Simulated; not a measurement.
# Simulated STM of Nb(100)-p(2x2)-N, hollow site

Aim: Tersoff-Hamann images and vacuum spectra of Nb(100)-p(2x2)-N, hollow site.

Program: an electronic-structure code. Level of theory: plane-wave DFT, PBE, built-in PAW, in the first sound run; inputs show where later runs differ. Results are calculated unless marked as measured.

**1. The structure**

The cell holds 21 atoms: 20 Nb and 1 N. Cell: a = 6.600 Å, b = 6.600 Å, c = 24.146 Å, α = 90.0°, β = 90.0°, γ = 90.0°. Vacuum lies along c.

**2. Relaxation**

The structure is relaxed first, because levels and dipoles at a surface follow the positions of the outer atoms.

Input file input.yaml:

```yaml
crystal:
  lattice:
    - [6.6, 0.0, 0.0]
    - [0.0, 6.6, 0.0]
    - [0.0, 0.0, 24.1462600113]
  atoms:
    - { symbol: Nb, position: [0.0, 0.0, 0.3520213895] }
    - { symbol: Nb, position: [0.0, 0.5, 0.3520213895] }
    - { symbol: Nb, position: [0.5, 0.0, 0.3520213895] }
    - { symbol: Nb, position: [0.5, 0.5, 0.3520213895] }
    - { symbol: Nb, position: [0.25, 0.25, 0.4203549533] }
    - { symbol: Nb, position: [0.25, 0.75, 0.4203549533] }
    - { symbol: Nb, position: [0.75, 0.25, 0.4203549533] }
    - { symbol: Nb, position: [0.75, 0.75, 0.4203549533] }
    - { symbol: Nb, position: [0.0, 0.0, 0.4886885172] }
    - { symbol: Nb, position: [0.0, 0.5, 0.4886885172] }
    - { symbol: Nb, position: [0.5, 0.0, 0.4886885172] }
    - { symbol: Nb, position: [0.5, 0.5, 0.4886885172] }
    - { symbol: Nb, position: [0.25, 0.25, 0.557022081] }
    - { symbol: Nb, position: [0.25, 0.75, 0.557022081] }
    - { symbol: Nb, position: [0.75, 0.25, 0.557022081] }
    - { symbol: Nb, position: [0.75, 0.75, 0.557022081] }
    - { symbol: Nb, position: [0.0, 0.0, 0.6253556448] }
    - { symbol: Nb, position: [0.0, 0.5, 0.6253556448] }
    - { symbol: Nb, position: [0.5, 0.0, 0.6253556448] }
    - { symbol: Nb, position: [0.5, 0.5, 0.6253556448] }
    - { symbol: "N", position: [0.25, 0.25, 0.6479786105] }
kpoints:
  mp_grid: { grid: [4, 4, 1] }
hamiltonian:
  xc: pbe
scf:
  occupations: { method: fermi_dirac, width: 0.1 }
  convergence: { dr2_threshold: 1.0e-08 }
efield:
  axis: 3
  dipole_correction: true
  ramp_position: 0.97
  ramp_width: 0.06
relax:
  f_tol: 0.015
  max_steps: 90
  constraints: [{ sites: [0, 1, 2, 3, 4, 5, 6, 7] }]
output:
  write_potential: true
  write_density: true
  volumetric_format: npy
```

The run is started by

```bash
$ dft run input.yaml --threads 4 --pin off --max-ram 12288MiB --backend cpu --events-out ev --progress --plain --runs-dir out
```

Numbers of over 12 decimals in the logs are rounded to 6 here.

The log of the run:

```text
Engine: dft, x86_64-unknown-linux-gnu
Pseudopotentials: kind: paw
Pseudopotential: Nb, paw, valence charge 13, recommended cutoff 420 eV (normal), Nb.paw
Pseudopotential: N, paw, valence charge 5, recommended cutoff 420 eV (normal), N.paw
Functional definition: PBE
  parameter kappa = 0.804
  parameter beta = 0.066725
  exchange = pbe_x(kappa = kappa, mu = beta*pi^2/3)
  correlation = pbe_c(beta = beta)
Crystal: 21 atoms, lattice volume = 1051.811 Å³
Basis set: ecut = 420 eV, 20513 PW (Γ), exchange–correlation on 90×90×324 points (8 copies of the dense FFT grid, shifted against one another)
Bands: 159, of which v1, the nominal top of the filled ones, is band 133 counted from 1 (132 counted from 0)
Symmetry: 8 space group operations
Space group: P4mm (ITA 99), of the structure as read, at distance tolerance 1.0e-4 Å
k-points: 6 of 16
Non-local potential: Nb, projectors of the file, l = 0: 3, l = 1: 2, l = 2: 2, l = 3: 1
Non-local potential: N, projectors of the file, l = 0: 2, l = 1: 2, l = 2: 1
PAW form: soft (Blöchl's): semilocal exchange-correlation on the pseudo side does not see the compensation charge
PAW one-centre angular grid: Nb, 590 points (default); XC on 64 Gauss nodes
PAW one-centre angular grid: N, 110 points (default); XC on 64 Gauss nodes
Initial density: superposition of atomic densities (neutral atoms: chi_scale 0, normalization atom), corrected by the library's trained network
Initial wavefunctions: pseudopotential atomic-orbital guess
Functional: x = pbe(κ = 0.804, μ = 0.219515), c = pbe(β = 0.066725)
SCF iter   1: F=—  HF=-91419.067204 eV  |F-HF|=—  |Δ(HF+E_count)|=         —  Δρ=8.67e-3  dr2=1.29e1  ethr=1.77e-3  p=-0.036 e·Å  D=-6.21e-3 V/Å  ΔV_dip=0.15 eV  dr2_dipole=1.86e0  V_vac-E_F(+/−)=4.18/4.03 eV  ⟨swp⟩=9.7  Hψ=4533  notcnv=0
efield: sawtooth ramp at fractional position 0.9700 (set: `efield.ramp_position`, or a place that a band, a saddle search or an elastic batch's reference lends), width 0.0600; the density the first Hamiltonian is built on has a dipole p = -0.036 e·Å; the dipole correction subtracts the counter field D = -6.21e-3 V/Å, which shifts the + side's vacuum level by +0.15 eV against the − side's; the planar-averaged density in the ramp window peaks in size at 3.0e-5 e/Å³
preconditioner: auto → LDOS  [metal: Δε(μ)=0.004 eV  Ē_g=3.271 eV  σ=0.100 eV  W_gap=0.01  n_scr=180 (ndim 8)  ℏωp=11.7 eV  f_vac=0.563  D(μ)=25.27/eV (n_scr^D=156)  β→1.0]
SCF iter   2: F=—  HF=-91418.771138 eV  |F-HF|=—  |Δ(HF+E_count)|=   2.96e-1  Δρ=4.94e-3  dr2=2.84e0  ethr=1.77e-3  p=-0.026 e·Å  D=-4.44e-3 V/Å  ΔV_dip=0.11 eV  dr2_dipole=2.01e-1  V_vac-E_F(+/−)=3.69/3.58 eV  ⟨swp⟩=3.0  Hψ=1386  notcnv=0
SCF iter   3: F=—  HF=-91418.681982 eV  |F-HF|=—  |Δ(HF+E_count)|=   8.92e-2  Δρ=7.02e-4  dr2=4.34e-2  ethr=1.07e-3  p=-0.013 e·Å  D=-2.31e-3 V/Å  ΔV_dip=0.06 eV  dr2_dipole=1.35e-2  V_vac-E_F(+/−)=3.77/3.71 eV  ⟨swp⟩=2.2  Hψ=1068  notcnv=0
SCF iter   4: F=—  HF=-91418.687519 eV  |F-HF|=—  |Δ(HF+E_count)|=   5.54e-3  Δρ=3.55e-4  dr2=5.06e-3  ethr=1.64e-5  p=-0.012 e·Å  D=-2.02e-3 V/Å  ΔV_dip=0.05 eV  dr2_dipole=2.25e-4  V_vac-E_F(+/−)=3.75/3.70 eV  ⟨swp⟩=2.2  Hψ=1291  notcnv=0
SCF iter   5: F=—  HF=-91418.687274 eV  |F-HF|=—  |Δ(HF+E_count)|=   2.45e-4  Δρ=8.41e-5  dr2=2.06e-4  ethr=1.91e-6  p=-0.009 e·Å  D=-1.59e-3 V/Å  ΔV_dip=0.04 eV  dr2_dipole=6.35e-5  V_vac-E_F(+/−)=3.74/3.70 eV  ⟨swp⟩=2.0  Hψ=1299  notcnv=0
SCF iter   6: F=—  HF=-91418.687307 eV  |F-HF|=—  |Δ(HF+E_count)|=   3.35e-5  Δρ=4.38e-5  dr2=7.01e-5  ethr=7.77e-8  p=-0.008 e·Å  D=-1.36e-3 V/Å  ΔV_dip=0.03 eV  dr2_dipole=1.86e-5  V_vac-E_F(+/−)=3.74/3.71 eV  ⟨swp⟩=3.2  Hψ=1429  notcnv=0
SCF iter   7: F=—  HF=-91418.687433 eV  |F-HF|=—  |Δ(HF+E_count)|=   1.26e-4  Δρ=1.51e-5  dr2=4.91e-6  ethr=2.65e-8  p=-0.007 e·Å  D=-1.14e-3 V/Å  ΔV_dip=0.03 eV  dr2_dipole=3.55e-8  V_vac-E_F(+/−)=3.74/3.72 eV  ⟨swp⟩=2.2  Hψ=1285  notcnv=0
SCF iter   8: F=—  HF=-91418.687839 eV  |F-HF|=—  |Δ(HF+E_count)|=   4.06e-4  Δρ=7.14e-6  dr2=1.16e-6  ethr=1.85e-9  p=-0.006 e·Å  D=-1.06e-3 V/Å  ΔV_dip=0.03 eV  dr2_dipole=2.64e-8  V_vac-E_F(+/−)=3.74/3.72 eV  ⟨swp⟩=3.0  Hψ=1571  notcnv=0
SCF iter   9: F=—  HF=-91418.687839 eV  |F-HF|=—  |Δ(HF+E_count)|=   1.89e-7  Δρ=2.02e-6  dr2=1.21e-7  ethr=4.37e-10  p=-0.006 e·Å  D=-1.03e-3 V/Å  ΔV_dip=0.02 eV  dr2_dipole=1.97e-9  V_vac-E_F(+/−)=3.74/3.72 eV  ⟨swp⟩=2.0  Hψ=1270  notcnv=0
SCF iter  10: F=—  HF=-91418.687839 eV  |F-HF|=—  |Δ(HF+E_count)|=   5.07e-8  Δρ=5.74e-7  dr2=1.29e-8  ethr=4.55e-11  p=-0.006 e·Å  D=-1.02e-3 V/Å  ΔV_dip=0.02 eV  dr2_dipole=2.05e-9  V_vac-E_F(+/−)=3.74/3.72 eV  ⟨swp⟩=2.3  Hψ=1327  notcnv=0
SCF iter  11: F=-91418.687839 eV  HF=-91418.687839 eV  |F-HF|=4.22e-10  |Δ(HF+E_count)|=   6.24e-9  Δρ=2.07e-7  dr2=9.44e-10  ethr=3.77e-12  p=-0.006 e·Å  D=-1.01e-3 V/Å  ΔV_dip=0.02 eV  dr2_dipole=2.53e-11  V_vac-E_F(+/−)=3.74/3.72 eV  ⟨swp⟩=10.0  Hψ=6278  notcnv=0
SCF 1 converged in 11 iterations: F = -91418.687839 eV  dr2 = 9.44e-10
  greatest PAW one-centre occupation: 0.998 electrons in one spin orbital (limit 2), on the Nb atom at site 4 (counted from 0), in its partial waves of l = 0
relax step   1: F+E_penalty+E_count = -91418.68783923 eV  Δ(F+E_penalty+E_count) = +0.000e0 eV  max|allowed force component| = 1.181e0 eV/Å  Δτ_max = 0.0000 Å  (11 SCF iters, accepted)
Initial density: handed on by an earlier stage of this run
Initial wavefunctions: those handed on with the density
SCF iter   1: F=—  HF=-91420.051226 eV  |F-HF|=—  |Δ(HF+E_count)|=         —  Δρ=1.39e-2  dr2=9.92e0  ethr=3.10e-3  p=-0.006 e·Å  D=-1.01e-3 V/Å  ΔV_dip=0.02 eV  dr2_dipole=1.80e0  V_vac-E_F(+/−)=3.79/3.77 eV  ⟨swp⟩=6.7  Hψ=2597  notcnv=0
efield: sawtooth ramp at fractional position 0.9700 (set: `efield.ramp_position`, or a place that a band, a saddle search or an elastic batch's reference lends), width 0.0600; the density the first Hamiltonian is built on has a dipole p = -0.006 e·Å; the dipole correction subtracts the counter field D = -1.01e-3 V/Å, which shifts the + side's vacuum level by +0.02 eV against the − side's; the planar-averaged density in the ramp window peaks in size at 1.1e-6 e/Å³
preconditioner: auto → LDOS  [metal: Δε(μ)=0.031 eV  Ē_g=3.331 eV  σ=0.100 eV  W_gap=0.08  n_scr=180 (ndim 8)  ℏωp=11.7 eV  f_vac=0.565  D(μ)=23.59/eV (n_scr^D=130)  β→1.0]
SCF iter   2: F=—  HF=-91419.568388 eV  |F-HF|=—  |Δ(HF+E_count)|=   4.83e-1  Δρ=5.20e-3  dr2=7.39e-1  ethr=3.10e-3  p=0.011 e·Å  D=1.95e-3 V/Å  ΔV_dip=-0.05 eV  dr2_dipole=5.02e-3  V_vac-E_F(+/−)=3.69/3.74 eV  ⟨swp⟩=2.2  Hψ=1567  notcnv=0
[...]
relax step   5: F+E_penalty+E_count = -91419.70524301 eV  Δ(F+E_penalty+E_count) = -2.894e-3 eV  max|allowed force component| = 3.860e-2 eV/Å  Δτ_max = 0.0172 Å  (8 SCF iters, accepted)
SCF iter   1: F=—  HF=-91419.704718 eV  |F-HF|=—  |Δ(HF+E_count)|=         —  Δρ=1.34e-4  dr2=4.87e-4  ethr=3.91e-6  p=0.031 e·Å  D=5.42e-3 V/Å  ΔV_dip=-0.13 eV  dr2_dipole=4.18e-5  V_vac-E_F(+/−)=3.59/3.72 eV  ⟨swp⟩=2.0  Hψ=1487  notcnv=0
efield: sawtooth ramp at fractional position 0.9700 (set: `efield.ramp_position`, or a place that a band, a saddle search or an elastic batch's reference lends), width 0.0600; the density the first Hamiltonian is built on has a dipole p = 0.031 e·Å; the dipole correction subtracts the counter field D = 5.42e-3 V/Å, which shifts the + side's vacuum level by -0.13 eV against the − side's; the planar-averaged density in the ramp window peaks in size at 1.5e-6 e/Å³
preconditioner: auto → LDOS  [metal: Δε(μ)=0.040 eV  Ē_g=3.315 eV  σ=0.100 eV  W_gap=0.10  n_scr=180 (ndim 8)  ℏωp=11.7 eV  f_vac=0.564  D(μ)=25.16/eV (n_scr^D=154)  β→1.0]
SCF iter   2: F=—  HF=-91419.704681 eV  |F-HF|=—  |Δ(HF+E_count)|=   3.73e-5  Δρ=4.75e-5  dr2=4.82e-5  ethr=1.84e-7  p=0.031 e·Å  D=5.39e-3 V/Å  ΔV_dip=-0.13 eV  dr2_dipole=3.21e-7  V_vac-E_F(+/−)=3.59/3.72 eV  ⟨swp⟩=2.0  Hψ=1413  notcnv=0
SCF iter   3: F=—  HF=-91419.704945 eV  |F-HF|=—  |Δ(HF+E_count)|=   2.64e-4  Δρ=1.92e-5  dr2=1.09e-5  ethr=1.82e-8  p=0.031 e·Å  D=5.41e-3 V/Å  ΔV_dip=-0.13 eV  dr2_dipole=9.27e-10  V_vac-E_F(+/−)=3.59/3.72 eV  ⟨swp⟩=3.0  Hψ=1829  notcnv=0
SCF iter   4: F=—  HF=-91419.705358 eV  |F-HF|=—  |Δ(HF+E_count)|=   4.13e-4  Δρ=5.27e-6  dr2=5.46e-7  ethr=4.11e-9  p=0.031 e·Å  D=5.41e-3 V/Å  ΔV_dip=-0.13 eV  dr2_dipole=6.64e-10  V_vac-E_F(+/−)=3.59/3.72 eV  ⟨swp⟩=2.8  Hψ=1468  notcnv=0
SCF iter   5: F=—  HF=-91419.705358 eV  |F-HF|=—  |Δ(HF+E_count)|=   7.20e-9  Δρ=1.61e-6  dr2=4.80e-8  ethr=2.06e-10  p=0.031 e·Å  D=5.41e-3 V/Å  ΔV_dip=-0.13 eV  dr2_dipole=6.37e-10  V_vac-E_F(+/−)=3.59/3.72 eV  ⟨swp⟩=3.0  Hψ=1454  notcnv=0
SCF iter   6: F=-91419.705358 eV  HF=-91419.705358 eV  |F-HF|=3.06e-9  |Δ(HF+E_count)|=   4.23e-8  Δρ=6.33e-7  dr2=6.82e-9  ethr=3.77e-12  p=0.031 e·Å  D=5.41e-3 V/Å  ΔV_dip=-0.13 eV  dr2_dipole=1.26e-10  V_vac-E_F(+/−)=3.59/3.72 eV  ⟨swp⟩=10.0  Hψ=6924  notcnv=0
SCF 6 converged in 6 iterations: F = -91419.705358 eV  dr2 = 6.82e-9
relax step   6: F+E_penalty+E_count = -91419.70535773 eV  Δ(F+E_penalty+E_count) = -1.147e-4 eV  max|allowed force component| = 8.327e-3 eV/Å  Δτ_max = 0.0039 Å  (6 SCF iters, accepted)
NSCF: frozen V_eff on 6 k-points
the band table was solved once a step of the walk had ended and its energy, with any forces and stress, was formed, with the checks that follow a solve (3859 applications of the Hamiltonian). They found nothing against the state; the energy, forces and stress were not computed again (output.eigenvalues in the input reference)
WARN: The output density's exchange-correlation potential varies sharply where the density is thin. Do not read a vacuum level from v_tot or v_xc, or from such a field of the output density. On a cell that repeats whose density bears no net charge and no dipole along the vacuum's axis use v_es (v_loc + v_h of the components); under efield.dipole_correction with no amplitude use v_es + v_field, which holds any externa [...]
SCF converged after 6 iterations
Free energy (F): -91419.705358 eV
Harris-Foulkes:  -91419.705358 eV  (|F-HF|=3.06e-9)
Internal energy: -91418.857312 eV  (E = F + TS)
E sigma→0 (E₀):  -91419.281335 eV
Entropy (-TS):   -0.848045 eV (-40.383 meV/atom)
Fermi energy:    3.958354 eV
Dipole field:    D = 0.005419 V/Å  (p = 0.031502 e·Å, saw-weighted, corrected)
Work function:   Φ+ = 3.5941 eV   Φ− = 3.7250 eV
Levels:          The Fermi level and band energies are counted from a zero that moves with the ramp; work functions are not
--- Per-component energies (eV) ---
  E_band       = -5036.946652
  E_kinetic    = 7992.703773
  E_local      = -268138.949205  (includes V_loc(G=0)·N_el)
  E_nonlocal   = 2448.999322
  E_hartree    = 129570.900869
  E_xc         = -3552.543003
  E_vxc        = -4310.359741  (∫ρ·V_xc dr)
  E_paw        = -61595.237652  (= ΣΔE_a)
  E_vpaw       = -2171.450195  (= ΣTr[D̂ρ^β])
  E_aug_tail   = 0.000228  (compensation charges beyond the density's cutoff)
  E_efield     = 0.000085  (sawtooth field / dipole correction)
  E_vefield    = 0.298014  (∫n·V_field dr)
  E_ewald      = 101855.268270
  E_smearing   = -0.848045  (= −TS)
  E_closure    = 0.000000  (closes the sum)
  Σ components = -91419.705358   (vs F -91419.705358, Δ=0.00e0)
--- Forces (eV/Å), atoms counted from 1 ---
  atom   1  Nb     0.02197460     0.02197460     1.14808652
  atom   2  Nb     0.02197460    -0.02197460     1.14808652
  atom   3  Nb    -0.02197460     0.02197460     1.14808652
  atom   4  Nb    -0.02197460    -0.02197460     1.14808652
  atom   5  Nb     0.00000000     0.00000000    -1.49582416
  atom   6  Nb     0.00000000     0.00000000    -1.09242348
  atom   7  Nb     0.00000000     0.00000000    -1.09242348
  atom   8  Nb     0.00000000     0.00000000    -0.91370220
  atom   9  Nb     0.00113659     0.00113659     0.00051336
  atom  10  Nb     0.00113659    -0.00113659     0.00051336
  atom  11  Nb    -0.00113659     0.00113659     0.00051336
  atom  12  Nb    -0.00113659    -0.00113659     0.00051336
  atom  13  Nb    -0.00000000     0.00000000    -0.00832665
  atom  14  Nb     0.00000000     0.00000000     0.00155313
  atom  15  Nb     0.00000000     0.00000000     0.00155313
  atom  16  Nb     0.00000000     0.00000000     0.00334285
  atom  17  Nb     0.00034791     0.00034791     0.00047789
  atom  18  Nb     0.00034791    -0.00034791     0.00047789
  atom  19  Nb    -0.00034791     0.00034791     0.00047789
  atom  20  Nb    -0.00034791    -0.00034791     0.00047789
  atom  21  N     -0.00000000     0.00000000    -0.00004913
  max |Σ_I F_I| component: 1.11e-5 eV/Å
--- Band table (eV; the first three rows and the last of 6) ---
  k-point 0: bands = [... 129 lower, 4.1567, 4.1567, 4.1817, 4.3111, 4.3111, 4.3801, 4.3801, 4.4003, ... 22 higher]
  k-point 1: bands = [... 129 lower, 3.8892, 3.9196, 3.9707, 4.1263, 4.2507, 4.3071, 4.3987, 4.4286, ... 22 higher]
  k-point 2: bands = [... 129 lower, 3.7539, 3.8642, 3.9214, 3.9303, 3.9733, 4.0855, 4.1813, 4.2069, ... 22 higher]
  k-point 5: bands = [... 129 lower, 3.2823, 3.3134, 3.3134, 3.3940, 3.3940, 3.4874, 3.6093, 4.2322, ... 22 higher]
--- Relaxed structure (6 steps of the walk, 6 accepted, 0 SCFs on fresh bases) ---
  F+E_penalty+E_count = -91419.70535773 eV   max|allowed force component| = 8.327e-3 eV/Å
  atoms:
    - { symbol: Nb, position: [0.0, 0.0, 0.352021] }
    - { symbol: Nb, position: [0.0, 0.5, 0.352021] }
    - { symbol: Nb, position: [0.5, 0.0, 0.352021] }
    - { symbol: Nb, position: [0.5, 0.5, 0.352021] }
    - { symbol: Nb, position: [0.25, 0.25, 0.420355] }
    - { symbol: Nb, position: [0.25, 0.750000, 0.420355] }
    - { symbol: Nb, position: [0.750000, 0.25, 0.420355] }
    - { symbol: Nb, position: [0.750000, 0.750000, 0.420355] }
    - { symbol: Nb, position: [-0.0037959, -0.0037959, 0.488672] }
    - { symbol: Nb, position: [-0.0037959, 0.503796, 0.488672] }
    - { symbol: Nb, position: [0.503796, -0.0037959, 0.488672] }
    - { symbol: Nb, position: [0.503796, 0.503796, 0.488672] }
    - { symbol: Nb, position: [0.25, 0.25, 0.549568] }
    - { symbol: Nb, position: [0.25, 0.750000, 0.560641] }
    - { symbol: Nb, position: [0.750000, 0.25, 0.560641] }
    - { symbol: Nb, position: [0.750000, 0.750000, 0.561681] }
    - { symbol: Nb, position: [0.022333, 0.022333, 0.623371] }
    - { symbol: Nb, position: [0.022333, 0.477667, 0.623371] }
    - { symbol: Nb, position: [0.477667, 0.022333, 0.623371] }
    - { symbol: Nb, position: [0.477667, 0.477667, 0.623371] }
    - { symbol: N, position: [0.25, 0.25, 0.642244] }
```

The job ended after 72 s (4 threads of Intel Xeon 6975P-C (Granite Rapids), shared host; peak memory 3.2 GiB).

This run has no spin polarisation although its electron count is odd.

Step by step:

| step | energy less that of the first step (eV) | largest force component (eV/Å) |
| --- | --- | --- |
| 1 | 0.0000 | 1.1811 |
| 2 | -0.8101 | 1.0763 |
| 3 | -0.9929 | 0.2407 |
| 4 | -1.0145 | 0.0925 |
| 5 | -1.0174 | 0.0386 |
| 6 | -1.0175 | 0.0083 |

The run keeps the 8 symmetry operations that it works with, so distortions that break them were not tested.

The atoms that moved most (Å):

| atom | dx | dy | dz | length |
| --- | --- | --- | --- | --- |
| Nb20 | -0.147 | -0.147 | -0.048 | 0.214 |
| Nb19 | -0.147 | 0.147 | -0.048 | 0.214 |
| Nb18 | 0.147 | -0.147 | -0.048 | 0.214 |
| Nb17 | 0.147 | 0.147 | -0.048 | 0.214 |
| Nb13 | 0.000 | 0.000 | -0.180 | 0.180 |
| N21 | 0.000 | 0.000 | -0.138 | 0.138 |
| Nb16 | 0.000 | 0.000 | 0.113 | 0.113 |
| Nb14 | 0.000 | 0.000 | 0.087 | 0.087 |

Final coordinates:

```cif
data_structure
_symmetry_space_group_name_H-M 'P 1'
_symmetry_Int_Tables_number 1
_cell_length_a 6.6000
_cell_length_b 6.6000
_cell_length_c 24.1463
_cell_angle_alpha 90.000
_cell_angle_beta 90.000
_cell_angle_gamma 90.000
_cell_volume 1051.81
loop_
_atom_site_label
_atom_site_type_symbol
_atom_site_fract_x
_atom_site_fract_y
_atom_site_fract_z
_atom_site_occupancy
Nb1 Nb 0.00000 0.00000 0.35202 1
Nb2 Nb 0.00000 0.50000 0.35202 1
Nb3 Nb 0.50000 0.00000 0.35202 1
Nb4 Nb 0.50000 0.50000 0.35202 1
Nb5 Nb 0.25000 0.25000 0.42035 1
Nb6 Nb 0.25000 0.75000 0.42035 1
Nb7 Nb 0.75000 0.25000 0.42035 1
Nb8 Nb 0.75000 0.75000 0.42035 1
Nb9 Nb 0.99620 0.99620 0.48867 1
Nb10 Nb 0.99620 0.50380 0.48867 1
Nb11 Nb 0.50380 0.99620 0.48867 1
Nb12 Nb 0.50380 0.50380 0.48867 1
Nb13 Nb 0.25000 0.25000 0.54957 1
Nb14 Nb 0.25000 0.75000 0.56064 1
Nb15 Nb 0.75000 0.25000 0.56064 1
Nb16 Nb 0.75000 0.75000 0.56168 1
Nb17 Nb 0.02233 0.02233 0.62337 1
Nb18 Nb 0.02233 0.47767 0.62337 1
Nb19 Nb 0.47767 0.02233 0.62337 1
Nb20 Nb 0.47767 0.47767 0.62337 1
N21 N 0.25000 0.25000 0.64224 1
```

Numbers from this step:

```yaml
energy_at_zero_smearing: -91419.2813 eV
work_function_upper_face: 3.594 eV
work_function_lower_face: 3.725 eV
dipole_along_the_normal: 0.03150 e·Å
step_between_the_vacuum_levels: -0.1309 eV
```

The relaxation took 6 steps and lowered the energy by 1.0 eV; the largest force on the free atoms ends at 0.0083 eV/Å.

The work function of the upper face is 3.59 eV.

[end of part 1 of 3]

[Logs are printed without paths, hosts, clocks, repeated set-up lines and the standing remarks that a program may print on its own settings, such as how far it seeks lower states.]

[Hosts, paths, dates, database ids (printed as entryN), source tags and the programs' standing remarks are cut or masked in the printed files.]
